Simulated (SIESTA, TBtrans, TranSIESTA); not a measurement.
# Transport through Sb chain with two Si atoms in line (relaxed at zero bias, lead layers held)

Aim: how much does the transmission of Sb chain with two Si atoms in line (relaxed at zero bias, lead layers held) hang on the level of theory, and what does each level cost? The current runs along the third cell vector; the first and last atoms are layers of the leads.

Main program and level: SIESTA 5.4.2, TranSIESTA 5.4.2 and TBtrans 5.4.2; PBE, numerical atomic orbitals (DZP), PseudoDojo norm-conserving files converted to PSML; other levels are named step by step, in the first sound run; inputs show where later runs differ.

**1. Set-up**

The cell holds 12 atoms: 10 Sb and 2 Si. Its edges and angles: a = 9.000 Å, b = 9.000 Å, c = 31.873 Å, α = 90.0°, β = 90.0°, γ = 90.0°. Regions: left electrode layer, 3 atoms (3 Sb); scattering region, 6 atoms (4 Sb and 2 Si); right electrode layer, 3 atoms (3 Sb). Vacuum lies along a and b. The structure's axis is c.

**2. Relaxing the channel**

Contact distances set the coupling to the leads, so they are relaxed before any transport step; the lead layers are held so that they stay copies of the electrode cell.

RELAX.fdf

```
SystemLabel RELAX
NumberOfAtoms 12
NumberOfSpecies 2
%block ChemicalSpeciesLabel
  1 51 Sb
  2 14 Si
%endblock ChemicalSpeciesLabel
LatticeConstant 1.0 Ang
%block LatticeVectors
  9.000000 0.000000 0.000000
  0.000000 9.000000 0.000000
  0.000000 0.000000 31.873000
%endblock LatticeVectors
AtomicCoordinatesFormat Ang
%block AtomicCoordinatesAndAtomicSpecies
  4.500000 4.500000 1.375000 1
  4.500000 4.500000 4.125000 1
  4.500000 4.500000 6.875000 1
  4.500000 4.500000 9.625000 1
  4.500000 4.500000 12.375000 1
  4.500000 4.500000 14.836500 2
  4.500000 4.500000 17.036500 2
  4.500000 4.500000 19.498000 1
  4.500000 4.500000 22.248000 1
  4.500000 4.500000 24.998000 1
  4.500000 4.500000 27.748000 1
  4.500000 4.500000 30.498000 1
%endblock AtomicCoordinatesAndAtomicSpecies
XC.Functional GGA
XC.Authors PBE
PAO.BasisSize DZP
PAO.EnergyShift 0.01 Ry
PAO.SplitNorm 0.15
Mesh.Cutoff 250 Ry
ElectronicTemperature 800 K
Spin non-polarized
MaxSCFIterations 100
SCF.MustConverge false
SCF.DM.Tolerance 0.0002
SCF.H.Tolerance 0.002 eV
SCF.Mixer.Method Pulay
SCF.Mixer.Weight 0.1
SCF.Mixer.History 10
WriteMullikenPop 1
%block kgrid.MonkhorstPack
  1 0 0 0.0
  0 1 0 0.0
  0 0 3 0.0
%endblock kgrid.MonkhorstPack
MD.TypeOfRun Broyden
MD.Steps 40
MD.MaxForceTol 0.05 eV/Ang
MD.MaxDispl 0.15 Ang
Geometry.Must.Converge false
WriteForces true
WriteMDXmol true
%block Geometry.Constraints
  atom [1 -- 3]
  atom [10 -- 12]
%endblock Geometry.Constraints
```

On the command line:

```console
> OMP_NUM_THREADS=1 mpirun -n 2 siesta RELAX.fdf > relax.out
```

Output:

```text
[set-up: chosen lines alone; mixer, timer, moment and ruler lines and repeats of a warning are left out throughout]
                           *  WELCOME TO SIESTA  *
reinit: Reading from file RELAX.fdf
reinit: System Label: RELAX
Semicore shell(s) with 10 electrons included in the valence for Sb
%block PAO.Basis                 # Define Basis set
# WARNING: This information might be incomplete!
Sb                    4                    # Species label, number of l-shells
 n=5   0   2                         # n, l, Nzeta
   5.307      3.824
   1.000      1.000
 n=5   1   2                         # n, l, Nzeta
   6.817      4.987
   1.000      1.000
 n=4   2   1                         # n, l, Nzeta
   3.101
   1.000
 n=5   2   1                         # n, l, Nzeta
   6.817
   1.000
Si                    2                    # Species label, number of l-shells
 n=3   0   2                         # n, l, Nzeta
   5.392      3.847
   1.000      1.000
 n=3   1   2 P   1                   # n, l, Nzeta, Polarization, NzetaPol
   6.844      4.952
   1.000      1.000
%endblock PAO.Basis
siesta: System type = chain
initatomlists: Number of atoms, orbitals, and projectors:     12   206   216
redata: Spin configuration                          = none
redata: Mesh Cutoff                                 =   250.0000 Ry
redata: Max. number of SCF Iter                     =      100
Total number of electrons:   158.000000
siesta: k-grid: Number of k-points = 2
  [ 1 -- 3 ]
  [ 10 -- 12 ]
                        Begin Broyden opt. move =      0
Attempting to read DM from file... Failed...
InitMesh: MESH = 90 x 90 x 320 = 2592000
InitMesh: Mesh cutoff (required, used) =   250.000   276.377 Ry
[...]
iscf     Eharris(eV)        E_KS(eV)     FreeEng(eV)     dDmax    Ef(eV) dHmax(eV)
   scf:    1   -24939.563997   -24942.419905   -24942.596996  0.871817 -3.793864  9.751241
   scf:    2   -24907.697257   -24939.288996   -24939.473263  0.209905 -3.867393 11.272745
   scf:    3   -24948.207929   -24949.223189   -24949.405573  0.137162 -3.910224  3.298685
   scf:    4   -24949.658541   -24949.497096   -24949.680801  0.027627 -4.002846  2.111657
   scf:    5   -24949.878425   -24949.718093   -24949.895551  0.062331 -4.230011  1.046292
   scf:    6   -24949.833896   -24949.786901   -24949.958884  0.036407 -4.372389  0.194067
   scf:    7   -24949.786041   -24949.789638   -24949.961738  0.010233 -4.373542  0.165913
   scf:    8   -24949.790751   -24949.790245   -24949.962409  0.000962 -4.372568  0.132319
   scf:    9   -24949.788473   -24949.789889   -24949.963839  0.002483 -4.350525  0.019509
   scf:   10   -24949.789157   -24949.789609   -24949.963526  0.000798 -4.349794  0.073137
   scf:   11   -24949.789918   -24949.789769   -24949.963657  0.000312 -4.350049  0.059713
   scf:   12   -24949.790385   -24949.790180   -24949.963905  0.001355 -4.350615  0.003098
   scf:   13   -24949.790114   -24949.790155   -24949.963896  0.000185 -4.350023  0.011237
   scf:   14   -24949.790209   -24949.790188   -24949.963906  0.000156 -4.350446  0.001829
SCF Convergence by DM+H criterion
max |DM_out - DM_in|         :     0.0001559668
max |H_out - H_in|      (eV) :     0.0018292506
SCF cycle converged after 14 iterations
[...]
siesta: E_KS(eV) =           -24949.7902
[...]
Max    0.729807    constrained
[...]
Begin Broyden opt. move =      1
[...]
InitMesh: MESH = 90 x 90 x 320 = 2592000
InitMesh: Mesh cutoff (required, used) =   250.000   276.377 Ry
[...]
iscf     Eharris(eV)        E_KS(eV)     FreeEng(eV)     dDmax    Ef(eV) dHmax(eV)
   scf:    1   -24949.802352   -24949.786387   -24949.956353  0.025676 -4.353090  0.485631
   scf:    2   -24925.997562   -24942.034030   -24942.201866  0.145853 -4.335033  7.810013
[... further lines left out ...]
   scf:    3   -24950.708700   -24949.880176   -24950.044795  0.313186 -4.352732  0.436185
   scf:    4   -24949.909625   -24949.905458   -24950.070041  0.008565 -4.350828  0.073928
   scf:    5   -24949.907065   -24949.906348   -24950.071169  0.000976 -4.349452  0.053402
   scf:    6   -24949.907140   -24949.906884   -24950.072220  0.001466 -4.346988  0.029559
   scf:    7   -24949.906337   -24949.906676   -24950.072507  0.001241 -4.344951  0.011455
   scf:    8   -24949.906451   -24949.906581   -24950.072527  0.000636 -4.344285  0.014668
   scf:    9   -24949.906600   -24949.906591   -24950.072536  0.000114 -4.344199  0.010060
   scf:   10   -24949.906627   -24949.906619   -24950.072544  0.000433 -4.343972  0.004510
   scf:   11   -24949.906604   -24949.906612   -24950.072547  0.000063 -4.344064  0.002693
   scf:   12   -24949.906607   -24949.906610   -24950.072547  0.000027 -4.344101  0.002107
   scf:   13   -24949.906601   -24949.906606   -24950.072548  0.000074 -4.344166  0.000160
SCF Convergence by DM+H criterion
max |DM_out - DM_in|         :     0.0000736795
max |H_out - H_in|      (eV) :     0.0001595351
SCF cycle converged after 13 iterations
[...]
siesta: E_KS(eV) =           -24949.9066
[...]
Max    0.404409    constrained
[...]
Begin Broyden opt. move =      3
[...]
InitMesh: MESH = 90 x 90 x 320 = 2592000
InitMesh: Mesh cutoff (required, used) =   250.000   276.377 Ry
[...]
iscf     Eharris(eV)        E_KS(eV)     FreeEng(eV)     dDmax    Ef(eV) dHmax(eV)
   scf:    1   -24949.103417   -24949.395519   -24949.564422  0.076560 -4.357497  1.415425
   scf:    2   -24894.124810   -24932.178928   -24932.355659  0.272405 -4.217570 10.505967
   scf:    3   -24952.268154   -24949.922581   -24950.088524  0.227439 -4.345822  0.293639
   scf:    4   -24949.927895   -24949.930258   -24950.096224  0.004863 -4.343225  0.167737
   scf:    5   -24949.930764   -24949.932272   -24950.098580  0.002653 -4.342051  0.080185
   scf:    6   -24949.933711   -24949.933166   -24950.099506  0.000953 -4.340974  0.048037
   scf:    7   -24949.932142   -24949.933199   -24950.100039  0.002282 -4.335875  0.080133
   scf:    8   -24949.932098   -24949.933219   -24950.100303  0.002593 -4.335287  0.050155
   scf:    9   -24949.933225   -24949.933223   -24950.100310  0.000169 -4.335106  0.049884
   scf:   10   -24949.933607   -24949.933545   -24950.100528  0.000854 -4.334248  0.007854
   scf:   11   -24949.933543   -24949.933547   -24950.100534  0.000212 -4.334533  0.003476
   scf:   12   -24949.933519   -24949.933534   -24950.100533  0.000109 -4.334512  0.003992
   scf:   13   -24949.933552   -24949.933543   -24950.100535  0.000065 -4.334555  0.000147
SCF Convergence by DM+H criterion
max |DM_out - DM_in|         :     0.0000653968
max |H_out - H_in|      (eV) :     0.0001468571
SCF cycle converged after 13 iterations
[...]
siesta: E_KS(eV) =           -24949.9335
[...]
Max    0.036241    constrained
[...]
outcoor: Relaxed atomic coordinates (Ang):
[...]
siesta: Final energy (eV):
siesta:  Band Struct. =   -3784.128878
siesta:       Kinetic =   14564.807336
siesta:       Hartree =   16634.557735
siesta:         Edftu =       0.000000
siesta:       Eso     =       0.000000
siesta:    Ext. field =       0.000000
siesta:         Exch. =   -5900.774058
siesta:         Corr. =    -356.810273
siesta:     Bulk bias =       0.000000
siesta:   Exch.-corr. =   -6257.584331
siesta:  Ion-electron =  -47774.405383
siesta:       Ion-ion =   -2117.308900
siesta:       Ekinion =       0.000000
siesta: D3 dispersion =       0.000000
siesta:         Total =  -24949.933543
siesta:         Fermi =      -4.334555
siesta: Atomic forces (eV/Ang):
siesta:      1    0.000000    0.000000   -0.420563
siesta:      2   -0.000000   -0.000000   -0.156153
siesta:      3    0.000000   -0.000000    0.058686
siesta:      4   -0.000000   -0.000000    0.036237
siesta:      5   -0.000000    0.000000    0.017850
siesta:      6    0.000000    0.000000   -0.002392
siesta:      7    0.000000    0.000000    0.002396
siesta:      8   -0.000000    0.000000   -0.017857
siesta:      9    0.000000   -0.000000   -0.036241
siesta:     10    0.000000    0.000000   -0.058678
siesta:     11   -0.000000    0.000000    0.156153
siesta:     12   -0.000000   -0.000000    0.420563
siesta: ----------------------------------------
siesta:    Tot   -0.000000   -0.000000    0.000001
[...]
WARNING: BASIS_ENTHALPY and BASIS_HARRIS_ENTHALPY files are deprecated. They will be removed in future releases.
[...]
Mulliken Atomic Populations:
Atom #   charge [q] valence [e]  Species
     1     0.003465   14.996535  Sb
     2    -0.016470   15.016470  Sb
     3     0.021557   14.978443  Sb
     4    -0.002561   15.002561  Sb
     5     0.141840   14.858160  Sb
     6    -0.147831    4.147831  Si
     7    -0.147831    4.147831  Si
     8     0.141840   14.858160  Sb
     9    -0.002561   15.002561  Sb
    10     0.021557   14.978443  Sb
    11    -0.016470   15.016470  Sb
    12     0.003465   14.996535  Sb
--------------------
 Total    -0.000000
[...]
Job completed
Job completed
```

Run time: 65 s. Hardware: 2 MPI ranks of Arm Neoverse V2, shared host; peak memory 0.73 GiB.

Step by step:

```
step  energy less that of the first step (eV)
   1                                   0.0000
   2                                  -0.0433
   3                                  -0.1164
```

The atoms that moved most (Å):

```
atom     dx     dy      dz  length
 Sb9  0.000  0.000   0.116   0.116
 Sb4  0.000  0.000  -0.116   0.116
 Sb5  0.000  0.000   0.073   0.073
 Sb8  0.000  0.000  -0.073   0.073
 Si7  0.000  0.000   0.017   0.017
 Si6  0.000  0.000  -0.017   0.017
```

The relaxed structure:

```xyz
12
Lattice="9.0000 0.0000 0.0000 0.0000 9.0000 0.0000 0.0000 0.0000 31.8730" Properties=species:S:1:pos:R:3
Sb    4.5000    4.5000    1.3750
Sb    4.5000    4.5000    4.1250
Sb    4.5000    4.5000    6.8750
Sb    4.5000    4.5000    9.5092
Sb    4.5000    4.5000   12.4479
Si    4.5000    4.5000   14.8193
Si    4.5000    4.5000   17.0537
Sb    4.5000    4.5000   19.4251
Sb    4.5000    4.5000   22.3638
Sb    4.5000    4.5000   24.9980
Sb    4.5000    4.5000   27.7480
Sb    4.5000    4.5000   30.4980
```

Numbers from this step:

```yaml
free_energy: -24950.1005 eV
fermi_energy: -4.335 eV
orbitals: 206
largest_force_component_on_a_free_atom: 0.03624 eV/Å
geometry_steps: 4
```

The path lists 3 of the run's 4 geometries; the energy of the last one is missing from the table. From the first geometry to the last the energy changes by -0.143 eV.

**3. One principal layer of the lead**

This step: PBE, numerical atomic orbitals (DZP), PseudoDojo norm-conserving files converted to PSML; periodic bulk run (SIESTA 5.4.2).

System of this step: principal layer of the lead. The cell holds 3 atoms: 3 Sb. Its edges and angles: a = 9.000 Å, b = 9.000 Å, c = 8.250 Å, α = 90.0°, β = 90.0°, γ = 90.0°. Vacuum lies along a and b. The structure's axis is c.

The half-infinite leads enter through self-energies, which come from the Hamiltonian of one bulk principal layer. This run also gives the lead's Fermi level, to which the junction is matched.

ELEC.fdf

```
SystemLabel ELEC
NumberOfAtoms 3
NumberOfSpecies 2
%block ChemicalSpeciesLabel
  1 51 Sb
  2 14 Si
%endblock ChemicalSpeciesLabel
LatticeConstant 1.0 Ang
%block LatticeVectors
  9.000000 0.000000 0.000000
  0.000000 9.000000 0.000000
  0.000000 0.000000 8.250000
%endblock LatticeVectors
AtomicCoordinatesFormat Ang
%block AtomicCoordinatesAndAtomicSpecies
  4.500000 4.500000 1.375000 1
  4.500000 4.500000 4.125000 1
  4.500000 4.500000 6.875000 1
%endblock AtomicCoordinatesAndAtomicSpecies
XC.Functional GGA
XC.Authors PBE
PAO.BasisSize DZP
PAO.EnergyShift 0.01 Ry
PAO.SplitNorm 0.15
Mesh.Cutoff 250 Ry
ElectronicTemperature 300 K
Spin non-polarized
MaxSCFIterations 200
SCF.MustConverge true
SCF.DM.Tolerance 0.0001
SCF.H.Tolerance 0.001 eV
SCF.Mixer.Method Pulay
SCF.Mixer.Weight 0.1
SCF.Mixer.History 10
WriteMullikenPop 1
%block kgrid.MonkhorstPack
  1 0 0 0.0
  0 1 0 0.0
  0 0 38 0.0
%endblock kgrid.MonkhorstPack
Diag.ParallelOverK true
TS.HS.Save true
TS.DE.Save true
```

On the command line:

```console
> OMP_NUM_THREADS=1 mpirun -n 2 siesta ELEC.fdf > dzp.lead.out
```

Output:

```text
[set-up: chosen lines alone; mixer, timer, moment and ruler lines and repeats of a warning are left out throughout]
                           *  WELCOME TO SIESTA  *
reinit: Reading from file ELEC.fdf
reinit: System Label: ELEC
Semicore shell(s) with 10 electrons included in the valence for Sb
%block PAO.Basis                 # Define Basis set
# WARNING: This information might be incomplete!
Sb                    4                    # Species label, number of l-shells
 n=5   0   2                         # n, l, Nzeta
   5.307      3.824
   1.000      1.000
 n=5   1   2                         # n, l, Nzeta
   6.817      4.987
   1.000      1.000
 n=4   2   1                         # n, l, Nzeta
   3.101
   1.000
 n=5   2   1                         # n, l, Nzeta
   6.817
   1.000
Si                    2                    # Species label, number of l-shells
 n=3   0   2                         # n, l, Nzeta
   5.392      3.847
   1.000      1.000
 n=3   1   2 P   1                   # n, l, Nzeta, Polarization, NzetaPol
   6.844      4.952
   1.000      1.000
%endblock PAO.Basis
siesta: System type = chain
initatomlists: Number of atoms, orbitals, and projectors:      3    54    54
redata: Spin configuration                          = none
redata: Mesh Cutoff                                 =   250.0000 Ry
redata: Max. number of SCF Iter                     =      200
Total number of electrons:    45.000000
siesta: k-grid: Number of k-points = 20
Attempting to read DM from file... Failed...
InitMesh: MESH = 90 x 90 x 80 = 648000
InitMesh: Mesh cutoff (required, used) =   250.000   259.881 Ry
[...]
iscf     Eharris(eV)        E_KS(eV)     FreeEng(eV)     dDmax    Ef(eV) dHmax(eV)
   scf:    1    -7420.356156    -7417.105853    -7417.112585  0.732137 -3.673240  3.202058
   scf:    2    -7417.228446    -7417.167987    -7417.173996  0.023832 -3.777667  2.733909
   scf:    3    -7417.418103    -7417.311198    -7417.318008  0.111891 -4.319038  0.231231
   scf:    4    -7417.308690    -7417.310640    -7417.317375  0.020038 -4.403540  0.238841
   scf:    5    -7417.313730    -7417.312537    -7417.319338  0.014267 -4.306712  0.010383
   scf:    6    -7417.312546    -7417.312542    -7417.319337  0.000314 -4.304966  0.005263
   scf:    7    -7417.312511    -7417.312527    -7417.319342  0.000575 -4.306099  0.003751
   scf:    8    -7417.312521    -7417.312524    -7417.319342  0.000070 -4.305894  0.002940
mix: Pulay -- inversion failed, > SVD [rank/size] 4 / 7
   scf:    9    -7417.312525    -7417.312525    -7417.319342  0.000017 -4.305821  0.002570
   scf:   10    -7417.312526    -7417.312525    -7417.319342  0.000020 -4.305736  0.002261
   scf:   11    -7417.312526    -7417.312526    -7417.319342  0.000017 -4.305664  0.001997
   scf:   12    -7417.312527    -7417.312526    -7417.319342  0.000026 -4.305515  0.001449
   scf:   13    -7417.312532    -7417.312529    -7417.319342  0.000113 -4.305112  0.000056
   scf:   14    -7417.312529    -7417.312529    -7417.319342  0.000001 -4.305113  0.000048
SCF Convergence by DM+H criterion
max |DM_out - DM_in|         :     0.0000013441
max |H_out - H_in|      (eV) :     0.0000484087
SCF cycle converged after 14 iterations
[...]
siesta: E_KS(eV) =            -7417.3125
[...]
Max    0.001026    constrained
[...]
siesta: Final energy (eV):
siesta:  Band Struct. =   -1114.532845
siesta:       Kinetic =    4345.621279
siesta:       Hartree =    4809.888751
siesta:         Edftu =       0.000000
siesta:       Eso     =       0.000000
siesta:    Ext. field =       0.000000
siesta:         Exch. =   -1748.711815
siesta:         Corr. =    -104.336060
siesta:     Bulk bias =       0.000000
siesta:   Exch.-corr. =   -1853.047876
siesta:  Ion-electron =  -13951.831551
siesta:       Ion-ion =    -767.943133
siesta:       Ekinion =       0.000000
siesta: D3 dispersion =       0.000000
siesta:         Total =   -7417.312529
siesta:         Fermi =      -4.305113
[...]
WARNING: BASIS_ENTHALPY and BASIS_HARRIS_ENTHALPY files are deprecated. They will be removed in future releases.
[...]
Mulliken Atomic Populations:
Atom #   charge [q] valence [e]  Species
     1     0.000032   14.999968  Sb
     2    -0.000064   15.000064  Sb
     3     0.000032   14.999968  Sb
--------------------
 Total    -0.000000
[...]
Job completed
Job completed
```

Elapsed: 5.9 s, on 2 MPI ranks; peak memory 0.42 GiB.

This step gave:

- free energy: -7417.3193 eV
- Fermi energy: -4.305 eV
- orbitals: 54
- largest coupling past the next principal layer: 0 eV

SIESTA lists orbital radii in bohr. The longest on the lead's atoms, 6.82 bohr, is 3.61 Å, so two such orbitals overlap up to 7.21 Å; the nearest atoms of layers two apart are 11.00 Å apart. The projectors of the pseudopotentials let the Hamiltonian reach a little farther than the overlap.

The open system couples each principal layer to its neighbours alone. The stored Hamiltonian has no element past the next layer.

(Continued in part 2 of 4.)

[Logs are printed without paths, hosts, clocks, repeated set-up lines and the standing remarks that a program may print on its own settings, such as how far it seeks lower states.]

[Hosts, paths, dates, database ids (printed as entryN), source tags and the programs' standing remarks are cut or masked in the printed files.]

[The hand estimate by Mott's formula is printed only where it lies within 25 % of the full integral.]
